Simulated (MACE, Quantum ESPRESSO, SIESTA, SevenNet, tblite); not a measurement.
**Binding in twisted Ti2CO2 MXene bilayer, 21.79° (70 atoms), from plane waves to learned potentials**

How much energy holds the two parts of twisted Ti2CO2 MXene bilayer, 21.79° (70 atoms) together at one geometry, and how far do cheaper bases, tight binding and learned potentials lie from plane waves?

The results are calculated values.

### Step 1. The cell

The cell holds 70 atoms (14 C, 28 Ti and 28 O), with edges of 8.02, 8.02 and 23.63 Å. Recipe: Ti2CO2 MXene (a = 3.03 Å) under Ti2CO2 MXene (a = 3.03 Å), bilayer, commensurate cell of 7 unit cells a layer, twist 21.79 deg; facing planes 2.75 Å apart; 12 Å of vacuum; layers as built, displaced by a Gaussian of 0.01 Å. Regions: layer 1, 35 atoms; layer 2, 35 atoms.

### Step 2. The reference input

Quantum ESPRESSO 7.5: Kohn-Sham DFT, PBE+D3(BJ), SSSP efficiency 1.3.0 pseudopotentials, plane waves. Its input, pw.in, for the unchanged cell:

```
&control
  calculation = 'scf'
  pseudo_dir = './pseudo'
  outdir = './tmp'
  disk_io = 'none'
  tprnfor = .true.
/
&system
  ibrav = 0
  nat = 70
  ntyp = 3
  ecutwfc = 60
  ecutrho = 480
  nosym = .true.
  occupations = 'smearing'
  smearing = 'fd'
  degauss = 0.003675
  vdw_corr = 'dft-d3'
  dftd3_version = 4
  dftd3_threebody = .false.
/
&electrons
  conv_thr = 3.5e-07
  electron_maxstep = 100
  mixing_beta = 0.2
  mixing_mode = 'local-TF'
  diagonalization = 'david'
/
ATOMIC_SPECIES
C 12.011 C.upf
Ti 47.867 Ti.upf
O 15.999 O.upf
CELL_PARAMETERS angstrom
8.01660 0.00000 0.00000
-4.00830 6.94258 0.00000
0.00000 0.00000 23.63000
ATOMIC_POSITIONS crystal
C 0.99746 0.99652 0.34814
Ti 0.18938 0.23670 0.40296
Ti 0.23949 0.05155 0.29185
O 0.24032 0.04828 0.44232
[... 64 atom lines left out ...]
O 0.04807 0.23963 0.74575
O 0.09621 0.47869 0.55864
K_POINTS gamma
```

```console
$ OMP_NUM_THREADS=1 pw.x -in pw.in > output.txt
```

Run time: 29 min. Hardware: 1 MPI rank of Arm Neoverse V1, shared host; peak memory 4.1 GiB.

It converged with an r.m.s. force component of 0.25 eV/Å.

### Step 3. Programs and settings

Every level solves the same cells as single points. CPU time is summed over a level's finished runs, on a host shared with the other runs, so it is rough; the force column is the median over cells of the r.m.s. difference of force components from the reference.

| level | basis or training data | k-points | runs finished | CPU time | peak memory (GiB) | force difference (meV/Å) |
| --- | --- | --- | --- | --- | --- | --- |
| QE, PBE+D3(BJ) | plane waves, SSSP efficiency, 60/480 Ry | Γ | 3 of 3 | 57 min | 4.1 | reference |
| tblite GFN1-xTB | tight binding with its own dispersion term | Γ | 3 of 3 | - | - | 491 |
| MACE MPA-0 medium | trained on PBE(+U) plane-wave data | - | 3 of 3 | - | - | 179 |
| SevenNet 0 | trained on PBE(+U) plane-wave data | - | 3 of 3 | - | - | 247 |

The reference's own r.m.s. force component runs from 251 to 258 meV/Å over these cells.

### Step 4. Interaction energy

Whole cell less its two parts, each frozen at its place in the whole and solved in the same cell at the same level, so that each level's energy zero cancels. The face is 55.66 Å²; the nearest atoms of the two parts stand 2.75 Å apart.

```tsv
level	interaction (eV)	per area (meV/Å²)	with counterpoise (meV/Å²)	pairwise dispersion term (meV/Å²)	the rest (meV/Å²)	net force on the upper part, outwards (eV/Å)
QE, PBE+D3(BJ)	-1.662	-29.9	-	-34.8	5.0	-0.14
tblite GFN1-xTB	-2.675	-48.1	-	-	-	-1.92
MACE MPA-0 medium	-1.991	-35.8	-	-	-	0.89
SevenNet 0	0.453	8.1	-	-	-	-0.20
```

The rest is the uncorrected interaction less the dispersion term. Worked for the reference: -64920.8620 eV for the whole, less -32459.6044 and -32459.5955 eV for the parts, leaves -1.6621 eV; over 55.66 Å² that is -29.9 meV/Å², or -0.48 J/m².

### Step 5. Findings

With plane waves (PBE+D3(BJ)) the parts bind by 29.9 meV/Å² at this geometry: the dispersion term gives -34.8 and the rest 5.0 meV/Å². The reference's net force on the upper part is 0.14 eV/Å towards the lower one, so its minimum lies at another spacing. The net force on the upper part has the other sign in MACE MPA-0 medium.

The learned potentials give -35.8 (MACE MPA-0 medium) and 8.1 (SevenNet 0) meV/Å². They carry no dispersion term, so the fair yardstick is the reference without it, 5.0 meV/Å². MACE MPA-0 medium lies over 10 meV/Å² from it. tblite GFN1-xTB gives -48.1 meV/Å², 1.6 times the reference.

**Limits.** The parts are frozen, so their deformation isn't counted. The parts also feel their periodic images across the vacuum, and no dipole correction is made. No level relaxed the geometry, so these aren't equilibrium binding energies. The reference has no spin polarisation, so moments on Ti can't form in it, and no Hubbard term. The reference samples only Γ, in a cell whose shortest periodic width is 7 Å. The reference isn't exact: its cutoffs and mesh weren't converged further here. The learned potentials mimic data converged in k, so the sampling error of the reference's coarse mesh counts against them here, while programs on the same mesh share it. Where levels are smeared, the DFT runs use Fermi–Dirac occupations at 580 K (0.05 eV), and energies are free energies.

[Logs are printed without paths, hosts, clocks, repeated set-up lines and the standing remarks that a program may print on its own settings, such as how far it seeks lower states.]

[Hosts, paths, dates, database ids (printed as entryN), source tags and the programs' standing remarks are cut or masked in the printed files.]
